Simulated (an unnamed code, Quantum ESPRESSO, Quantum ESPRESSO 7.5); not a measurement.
# honeycomb BeS, 1 layer: capacitance across a vacuum gap

Wanted: the capacitance of honeycomb BeS, 1 layer by the effective screening medium.

Calculated with Quantum ESPRESSO 7.5; plane-wave DFT, PBE, GBRV ultrasoft pseudopotentials (geometry by the unnamed code with PAW datasets; geometry under PBE).

## 1. The structure

The cell holds 2 atoms: 1 S and 1 Be. Its edges and angles: a = 3.460 Å, b = 3.460 Å, c = 16.000 Å, α = 90.0°, β = 90.0°, γ = 120.0°. It derives from BeS. Vacuum lies along c.

This sheet is a model structure: its symmetry is held, and its stability is not tested here.

## 2. Relaxation with the unnamed code

The geometry comes first, from a plane-wave PAW code, so that the later runs on this slab share one structure.

The input, input.yaml:

```yaml
crystal:
  lattice:
    - [3.46, 0.0, 0.0]
    - [-1.73, 2.9964478971, 0.0]
    - [0.0, 0.0, 16.0]
  atoms:
    - { symbol: S, position: [0.6666666667, 0.3333333333, 0.5] }
    - { symbol: Be, position: [0.3333333333, 0.6666666667, 0.5] }
kpoints:
  mp_grid: { grid: [12, 12, 1] }
hamiltonian:
  xc: pbe
scf:
  occupations: { method: fermi_dirac, width: 0.05 }
  convergence: { dr2_threshold: 1.0e-08 }
efield:
  axis: 3
  dipole_correction: true
  ramp_position: 0.97
  ramp_width: 0.04
relax:
  f_tol: 0.01
  cell: { fix: [c, alpha, beta] }
output:
  write_potential: true
  write_density: true
  volumetric_format: npy
```

On the command line:

```sh
$ dft run input.yaml --threads 2 --pin off --max-ram 4096MiB --backend cpu --events-out ev --progress --plain --runs-dir out
```

Numbers of over 12 decimals in the logs are rounded to 6 here.

Log:

```text
Warning: relax.cell: scf.convergence.dr2_threshold = 1e-8 eV is looser than the 2e-10 eV advised for a relaxation that steers and ends on the stress (1e-10 eV for each atom of the cell: 2). What an SCF threshold leaves in a stress goes as its square root, and in the free energy as the threshold itself, and one threshold admits the most on a small cell: [figures from the program's tests cut] Set scf.convergence.dr2_threshold to 2e-10 eV or tighter. The threshold is an SCF's pass mark: one that does not reach it within its budget of iterations ends unconverged, or closes short of it on a stop that the run arms, and scf.convergence.dr2_threshold's page says what that costs each kind of run
Engine: dft, aarch64-unknown-linux-gnu
Pseudopotentials: kind: paw
Pseudopotential: S, paw, valence charge 6, recommended cutoff 420 eV (normal), S.paw
Pseudopotential: Be, paw, valence charge 2, recommended cutoff 420 eV (normal), Be.paw
Functional definition: PBE
  parameter kappa = 0.804
  parameter beta = 0.066725
  exchange = pbe_x(kappa = kappa, mu = beta*pi^2/3)
  correlation = pbe_c(beta = beta)
Crystal: 2 atoms, lattice volume = 165.883 Å³
Basis set: ecut = 420 eV, 3239 PW (Γ), exchange–correlation on 48×48×216 points (8 copies of the dense FFT grid, shifted against one another)
Bands: 8, of which v1, the nominal top of the filled ones, is band 4 counted from 1 (3 counted from 0)
Symmetry: 6 space group operations
k-points: 19 of 144 (time reversal used)
Non-local potential: S, projectors of the file, l = 0: 2, l = 1: 2, l = 2: 2
Non-local potential: Be, projectors of the file, l = 0: 2, l = 1: 2, l = 2: 1
PAW form: soft (Blöchl's): semilocal exchange-correlation on the pseudo side does not see the compensation charge
PAW one-centre angular grid: S, 110 points (default); XC on 64 Gauss nodes
PAW one-centre angular grid: Be, 110 points (default); XC on 64 Gauss nodes
Initial density: superposition of atomic densities (neutral atoms: chi_scale 0, normalization atom), corrected by the library's trained network
Initial wavefunctions: pseudopotential atomic-orbital guess
Functional: x = pbe(κ = 0.804, μ = 0.219515), c = pbe(β = 0.066725)
SCF iter   1: F=—  HF=-996.560928 eV  |F-HF|=—  |Δ(HF+E_count)|=         —  Δρ=9.22e-4  dr2=6.75e-3  ethr=1.77e-3  p=-0.000 e·Å  D=-4.03e-4 V/Å  ΔV_dip=0.01 eV  dr2_dipole=1.94e-7  V_vac-E_F(+/−)=3.73/3.72 eV  ⟨swp⟩=8.4  Hψ=1537  notcnv=0
efield: sawtooth ramp at fractional position 0.9700 (set: `efield.ramp_position`, or a place that a band, a saddle search or an elastic batch's reference lends), width 0.0400; the density the first Hamiltonian is built on has a dipole p = -0.000 e·Å; the dipole correction subtracts the counter field D = -4.03e-4 V/Å, which shifts the + side's vacuum level by +0.01 eV against the − side's; the planar-averaged density in the ramp window peaks in size at 4.8e-5 e/Å³
preconditioner: auto → none  [insulator: Δε(μ)=4.430 eV  Ē_g=11.257 eV  σ=0.050 eV  W_gap=1.00  n_scr=8 (ndim 8)  ℏωp=8.2 eV  f_vac=0.716  D(μ)=0.00/eV (n_scr^D=0)  ε∞_Penn≈1.5]
SCF iter   2: F=—  HF=-996.557390 eV  |F-HF|=—  |Δ(HF+E_count)|=   3.54e-3  Δρ=4.36e-4  dr2=8.64e-4  ethr=8.43e-5  p=-0.000 e·Å  D=-7.76e-5 V/Å  ΔV_dip=0.00 eV  dr2_dipole=5.25e-9  V_vac-E_F(+/−)=4.00/4.00 eV  ⟨swp⟩=2.8  Hψ=437  notcnv=0
SCF iter   3: F=—  HF=-996.557017 eV  |F-HF|=—  |Δ(HF+E_count)|=   3.73e-4  Δρ=1.19e-4  dr2=3.86e-5  ethr=1.08e-5  p=-0.000 e·Å  D=-1.97e-4 V/Å  ΔV_dip=0.00 eV  dr2_dipole=1.70e-7  V_vac-E_F(+/−)=4.16/4.16 eV  ⟨swp⟩=2.0  Hψ=250  notcnv=0
SCF iter   4: F=—  HF=-996.557051 eV  |F-HF|=—  |Δ(HF+E_count)|=   3.34e-5  Δρ=5.56e-5  dr2=1.09e-5  ethr=4.82e-7  p=0.000 e·Å  D=3.48e-4 V/Å  ΔV_dip=-0.01 eV  dr2_dipole=7.16e-7  V_vac-E_F(+/−)=4.19/4.19 eV  ⟨swp⟩=2.0  Hψ=300  notcnv=0
SCF iter   5: F=—  HF=-996.557052 eV  |F-HF|=—  |Δ(HF+E_count)|=   1.68e-6  Δρ=1.62e-5  dr2=1.05e-6  ethr=1.36e-7  p=-0.000 e·Å  D=-1.59e-4 V/Å  ΔV_dip=0.00 eV  dr2_dipole=1.49e-7  V_vac-E_F(+/−)=4.19/4.19 eV  ⟨swp⟩=2.2  Hψ=224  notcnv=0
SCF iter   6: F=—  HF=-996.557055 eV  |F-HF|=—  |Δ(HF+E_count)|=   2.20e-6  Δρ=8.10e-6  dr2=1.55e-7  ethr=1.31e-8  p=0.000 e·Å  D=5.00e-5 V/Å  ΔV_dip=-0.00 eV  dr2_dipole=1.55e-8  V_vac-E_F(+/−)=4.19/4.19 eV  ⟨swp⟩=2.3  Hψ=207  notcnv=0
SCF iter   7: F=—  HF=-996.557056 eV  |F-HF|=—  |Δ(HF+E_count)|=   9.77e-7  Δρ=2.76e-6  dr2=1.57e-8  ethr=1.94e-9  p=0.000 e·Å  D=1.51e-5 V/Å  ΔV_dip=-0.00 eV  dr2_dipole=1.38e-9  V_vac-E_F(+/−)=4.19/4.19 eV  ⟨swp⟩=2.5  Hψ=196  notcnv=0
SCF iter   8: F=-996.557056 eV  HF=-996.557056 eV  |F-HF|=5.03e-9  |Δ(HF+E_count)|=   1.60e-7  Δρ=5.20e-7  dr2=4.69e-10  ethr=1.25e-10  p=0.000 e·Å  D=2.23e-6 V/Å  ΔV_dip=-0.00 eV  dr2_dipole=3.05e-11  V_vac-E_F(+/−)=4.19/4.19 eV  ⟨swp⟩=9.1  Hψ=777  notcnv=0
SCF 1 converged in 8 iterations: F = -996.557056 eV  dr2 = 4.69e-10
  greatest PAW one-centre occupation: 0.847 electrons in one spin orbital (limit 2), on the S atom at site 0 (counted from 0), in its partial waves of l = 0
relax step   1: F+E_penalty+E_count = -996.55705579 eV  Δ(F+E_penalty+E_count) = +0.000e0 eV  max|allowed force component| = 4.500e-6 eV/Å  Δτ_max = 0.0000 Å  P = -0.074 GPa  Ω = 165.883 Å³  fix = [c, alpha, beta]  reactions: c +0.000 GPa  (8 SCF iters, accepted)
Crystal: 2 atoms, lattice volume = 165.636 Å³
Basis set: ecut = 420 eV, 3227 PW (Γ), exchange–correlation on 48×48×216 points (8 copies of the dense FFT grid, shifted against one another)
Initial density: handed on by an earlier stage of this run
Initial wavefunctions: those handed on with the density
iter 1 solved again at ethr=1.54e-7 eV; its pass at ethr=3.10e-3 eV (dr2=1.23e-5 eV) is discarded
SCF iter   1: F=—  HF=-996.557203 eV  |F-HF|=—  |Δ(HF+E_count)|=         —  Δρ=7.25e-5  dr2=1.34e-5  ethr=1.54e-7  p=0.000 e·Å  D=2.23e-6 V/Å  ΔV_dip=-0.00 eV  dr2_dipole=3.51e-11  V_vac-E_F(+/−)=4.20/4.20 eV  ⟨swp⟩=2.6  Hψ=1445  notcnv=0
efield: sawtooth ramp at fractional position 0.9700 (set: `efield.ramp_position`, or a place that a band, a saddle search or an elastic batch's reference lends), width 0.0400; the density the first Hamiltonian is built on has a dipole p = 0.000 e·Å; the dipole correction subtracts the counter field D = 2.23e-6 V/Å, which shifts the + side's vacuum level by -0.00 eV against the − side's; the planar-averaged density in the ramp window peaks in size at 6.1e-8 e/Å³
[...]
Crystal: 2 atoms, lattice volume = 165.343 Å³
Basis set: ecut = 420 eV, 3221 PW (Γ), exchange–correlation on 48×48×216 points (8 copies of the dense FFT grid, shifted against one another)
iter 1 solved again at ethr=2.17e-7 eV; its pass at ethr=3.10e-3 eV (dr2=1.74e-5 eV) is discarded
SCF iter   1: F=—  HF=-996.557262 eV  |F-HF|=—  |Δ(HF+E_count)|=         —  Δρ=8.64e-5  dr2=1.90e-5  ethr=2.17e-7  p=-0.000 e·Å  D=-1.20e-5 V/Å  ΔV_dip=0.00 eV  dr2_dipole=1.17e-9  V_vac-E_F(+/−)=4.20/4.20 eV  ⟨swp⟩=2.8  Hψ=1462  notcnv=0
efield: sawtooth ramp at fractional position 0.9700 (set: `efield.ramp_position`, or a place that a band, a saddle search or an elastic batch's reference lends), width 0.0400; the density the first Hamiltonian is built on has a dipole p = -0.000 e·Å; the dipole correction subtracts the counter field D = -1.20e-5 V/Å, which shifts the + side's vacuum level by +0.00 eV against the − side's; the planar-averaged density in the ramp window peaks in size at 6.2e-8 e/Å³
preconditioner: auto → none  [insulator: Δε(μ)=4.475 eV  Ē_g=11.383 eV  σ=0.050 eV  W_gap=1.00  n_scr=8 (ndim 8)  ℏωp=8.2 eV  f_vac=0.707  D(μ)=0.00/eV (n_scr^D=0)  ε∞_Penn≈1.5]
SCF iter   2: F=—  HF=-996.557249 eV  |F-HF|=—  |Δ(HF+E_count)|=   1.26e-5  Δρ=2.78e-5  dr2=1.84e-6  ethr=2.17e-7  p=0.000 e·Å  D=1.34e-5 V/Å  ΔV_dip=-0.00 eV  dr2_dipole=6.74e-10  V_vac-E_F(+/−)=4.20/4.20 eV  ⟨swp⟩=2.0  Hψ=228  notcnv=0
SCF iter   3: F=—  HF=-996.557249 eV  |F-HF|=—  |Δ(HF+E_count)|=   7.40e-7  Δρ=3.66e-6  dr2=3.55e-8  ethr=2.30e-8  p=-0.000 e·Å  D=-2.32e-5 V/Å  ΔV_dip=0.00 eV  dr2_dipole=4.22e-9  V_vac-E_F(+/−)=4.19/4.19 eV  ⟨swp⟩=2.5  Hψ=221  notcnv=0
SCF iter   4: F=—  HF=-996.557249 eV  |F-HF|=—  |Δ(HF+E_count)|=   7.32e-9  Δρ=2.17e-6  dr2=2.82e-8  ethr=1.25e-10  p=0.000 e·Å  D=3.17e-5 V/Å  ΔV_dip=-0.00 eV  dr2_dipole=4.80e-9  V_vac-E_F(+/−)=4.19/4.19 eV  ⟨swp⟩=9.5  Hψ=832  notcnv=0
SCF iter   5: F=-996.557249 eV  HF=-996.557249 eV  |F-HF|=3.59e-11  |Δ(HF+E_count)|=   5.82e-9  Δρ=3.23e-7  dr2=1.66e-10  ethr=1.25e-10  p=0.000 e·Å  D=1.98e-6 V/Å  ΔV_dip=-0.00 eV  dr2_dipole=9.57e-12  V_vac-E_F(+/−)=4.19/4.19 eV  ⟨swp⟩=7.0  Hψ=848  notcnv=0
SCF 3 converged in 5 iterations: F = -996.557249 eV  dr2 = 1.66e-10
relax step   3: F+E_penalty+E_count = -996.55724875 eV  Δ(F+E_penalty+E_count) = -5.809e-5 eV  max|allowed force component| = 2.038e-5 eV/Å  Δτ_max = 0.0000 Å  P = +0.000 GPa  Ω = 165.343 Å³  energy of the carried Pulay correction = +6.255e-6 eV  fix = [c, alpha, beta]  reactions: c +0.000 GPa  (5 SCF iters, accepted)
Initial wavefunctions: pseudopotential atomic-orbital guess (no wavefunctions were taken with the density)
iter 1 solved again at ethr=1.53e-5 eV; its pass at ethr=3.10e-3 eV (dr2=1.23e-3 eV) is discarded
SCF iter   1: F=—  HF=-996.557247 eV  |F-HF|=—  |Δ(HF+E_count)|=         —  Δρ=2.64e-6  dr2=7.24e-9  ethr=1.53e-5  p=0.000 e·Å  D=1.98e-6 V/Å  ΔV_dip=-0.00 eV  dr2_dipole=7.99e-12  V_vac-E_F(+/−)=4.19/4.19 eV  ⟨swp⟩=2.5  Hψ=1942  notcnv=0
efield: sawtooth ramp at fractional position 0.9700 (set: `efield.ramp_position`, or a place that a band, a saddle search or an elastic batch's reference lends), width 0.0400; the density the first Hamiltonian is built on has a dipole p = 0.000 e·Å; the dipole correction subtracts the counter field D = 1.98e-6 V/Å, which shifts the + side's vacuum level by -0.00 eV against the − side's; the planar-averaged density in the ramp window peaks in size at 6.2e-8 e/Å³
eigensolver tolerance schedule: the retry pair's looser diagonalisation over-reported the residual by 169350.80 of it (diagonalisation noise at an unbounded share of the residual, at the tolerance the schedule requests for it); recorded, not acted on — ethr = c·dr2/N_el stays at c = 1.0e-1
preconditioner: auto → none  [insulator: Δε(μ)=4.476 eV  Ē_g=11.380 eV  σ=0.050 eV  W_gap=1.00  n_scr=8 (ndim 8)  ℏωp=8.2 eV  f_vac=0.707  D(μ)=0.00/eV (n_scr^D=0)  ε∞_Penn≈1.5]
SCF iter   2: F=—  HF=-996.557242 eV  |F-HF|=—  |Δ(HF+E_count)|=   4.43e-6  Δρ=1.53e-6  dr2=4.07e-9  ethr=9.05e-11  p=0.000 e·Å  D=4.08e-6 V/Å  ΔV_dip=-0.00 eV  dr2_dipole=3.39e-12  V_vac-E_F(+/−)=4.19/4.19 eV  ⟨swp⟩=13.2  Hψ=1329  notcnv=0
SCF iter   3: F=-996.557242 eV  HF=-996.557242 eV  |F-HF|=2.09e-10  |Δ(HF+E_count)|=  8.85e-10  Δρ=8.26e-7  dr2=9.10e-10  ethr=5.08e-11  p=0.000 e·Å  D=3.27e-6 V/Å  ΔV_dip=-0.00 eV  dr2_dipole=9.37e-15  V_vac-E_F(+/−)=4.19/4.19 eV  ⟨swp⟩=5.9  Hψ=778  notcnv=0
SCF 4 converged in 3 iterations: F = -996.557242 eV  dr2 = 9.10e-10
relax step   4: F+E_penalty+E_count = -996.55724220 eV  Δ(F+E_penalty+E_count) = +6.554e-6 eV  max|allowed force component| = 2.282e-5 eV/Å  Δτ_max = 0.0000 Å  P = +0.000 GPa  Ω = 165.343 Å³  fix = [c, alpha, beta]  reactions: c +0.000 GPa  stress off target by 2.81e-4 GPa on what of the cell is left free  SCF on the basis re-selected at this cell (its energy is not comparable with the rows above)  (3 SCF iters)
basis re-selected at this cell: Δ(F+E_penalty+E_count) = +6.554e-6 eV, ΔP = -0.000 GPa vs the last step (what re-selecting the basis moved, of the pressure what is left beyond the Pulay correction that the steps carried, after the strain that the cell walked since its last selection, with what the two solves' SCF thresholds leave and, on support functions, any second-order correction that the steps lacked; it is no m [...]
SCF converged after 3 iterations
Free energy (F): -996.557242 eV
Harris-Foulkes:  -996.557242 eV  (|F-HF|=2.09e-10)
Internal energy: -996.557242 eV  (E = F + TS)
E sigma→0 (E₀):  -996.557242 eV
Fermi energy:    -2.251538 eV
Dipole field:    D = 0.000003 V/Å  (p = 0.000003 e·Å, saw-weighted, corrected)
Work function:   Φ+ = 4.1942 eV   Φ− = 4.1942 eV
Levels:          The Fermi level and band energies are counted from a zero that moves with the ramp; work functions are not
--- Per-component energies (eV) ---
  E_band       = -71.096594
  E_kinetic    = 126.800759
  E_local      = -1280.415060  (includes V_loc(G=0)·N_el)
  E_nonlocal   = 33.017629
  E_hartree    = 581.697219
  E_xc         = -116.329930
  E_vxc        = -107.410633  (∫ρ·V_xc dr)
  E_paw        = -660.017164  (= ΣΔE_a)
  E_vpaw       = -6.483827  (= ΣTr[D̂ρ^β])
  E_aug_tail   = 0.000001  (compensation charges beyond the density's cutoff)
  E_efield     = 0.000000  (sawtooth field / dipole correction)
  E_vefield    = -0.000004  (∫n·V_field dr)
  E_ewald      = 318.689303
  E_smearing   = -0.000000  (= −TS)
  E_closure    = 0.000000  (closes the sum)
  Σ components = -996.557242   (vs F -996.557242, Δ=0.00e0)
--- Forces (eV/Å), atoms counted from 1 ---
  atom   1  S      0.00000000     0.00000000     0.00002264
  atom   2  Be     0.00000000     0.00000000    -0.00002300
  max |Σ_I F_I| component: 3.68e-7 eV/Å
--- Stress (GPa, compression-positive) ---
        0.000281       0.000000       0.000000
        0.000000       0.000281      -0.000000
        0.000000      -0.000000       0.000014
  P = ⅓ Tr σ = 0.0002 GPa (0.002 kbar)
--- Band table (eV; the first three rows and the last of 19) ---
  k-point 0: bands = ["-16.6407", "-6.5327", "-5.0365", "-5.0365", "0.5042", "1.7690", "2.0661", "2.0866"]
  k-point 1: bands = ["-16.5855", "-6.4504", "-5.3945", "-5.1643", "0.6655", "1.8611", "1.9169", "2.3226"]
  k-point 2: bands = ["-16.4273", "-6.2451", "-6.2101", "-5.4772", "0.9998", "1.8167", "2.0833", "2.7375"]
  k-point 18: bands = ["-15.4512", "-8.3099", "-8.1652", "-4.4805", "0.1282", "3.6028", "4.9389", "5.2139"]
--- Relaxed structure (3 steps of the walk, 3 accepted, 1 SCFs on fresh bases) ---
  F+E_penalty+E_count = -996.55724220 eV   max|allowed force component| = 2.282e-5 eV/Å   (the final SCF, on the basis selected at the relaxed cell)
  cell:  # Å, volume = 165.3425 Å³
    - [3.454355, 0.0, 0]
    - [-1.727177, 2.991559, 0]
    - [0, 0, 16.0]
  atoms:
    - { symbol: S, position: [0.666667, 0.333333, 0.500000] }
    - { symbol: Be, position: [0.333333, 0.666667, 0.500000] }
```

Run time: 5.2 s. Hardware: 2 threads of Arm Neoverse V2, shared host; peak memory 0.38 GiB; 10 s of CPU time.

Relaxation path:

| step | energy less that of the first step (eV) | largest force component (eV/Å) | pressure (GPa) | volume (Å³) |
| --- | --- | --- | --- | --- |
| 1 | 0.0000 | 0.0000 | -0.07 | 165.88 |
| 2 | -0.0001 | 0.0000 | -0.04 | 165.64 |
| 3 | -0.0002 | 0.0000 | 0.00 | 165.34 |
| 4* | -0.0002 | 0.0000 | 0.00 | 165.34 |

Relaxation steps marked * repeat the geometry before them on a plane-wave basis chosen anew for their cell, so energy and pressure can jump there.

| cell as run | before | after | change |
| --- | --- | --- | --- |
| a (Å) | 3.460 | 3.454 | -0.2 % |
| b (Å) | 3.460 | 3.454 | -0.2 % |

Final coordinates:

```
S Be
1.0
     3.45435    0.00000    0.00000
    -1.72718    2.99156    0.00000
     0.00000    0.00000   16.00000
S Be
1 1
Direct
  0.66667 0.33333 0.50000
  0.33333 0.66667 0.50000
```

Numbers from this step:

* free energy: -996.5572 eV
* Fermi energy: -2.252 eV
* gap by band count: 4.476 eV
* symmetry operations: 6
* dipole along the normal: 3.12e-6 e·Å
* vacuum level at the upper face over a Fermi level inside the gap: 4.194 eV
* vacuum level at the lower face over a Fermi level inside the gap: 4.194 eV

(Continued in part 2 of 4.)

[Logs are printed without paths, hosts, clocks, repeated set-up lines and the standing remarks that a program may print on its own settings, such as how far it seeks lower states.]

[Hosts, paths, dates, database ids (printed as entryN), source tags and the programs' standing remarks are cut or masked in the printed files.]

[Maps of the electrostatic potential energy from the unnamed code leave out the sawtooth potential of an applied field or a dipole correction, so their vacuum need not be flat; planar profiles and work functions include it.]
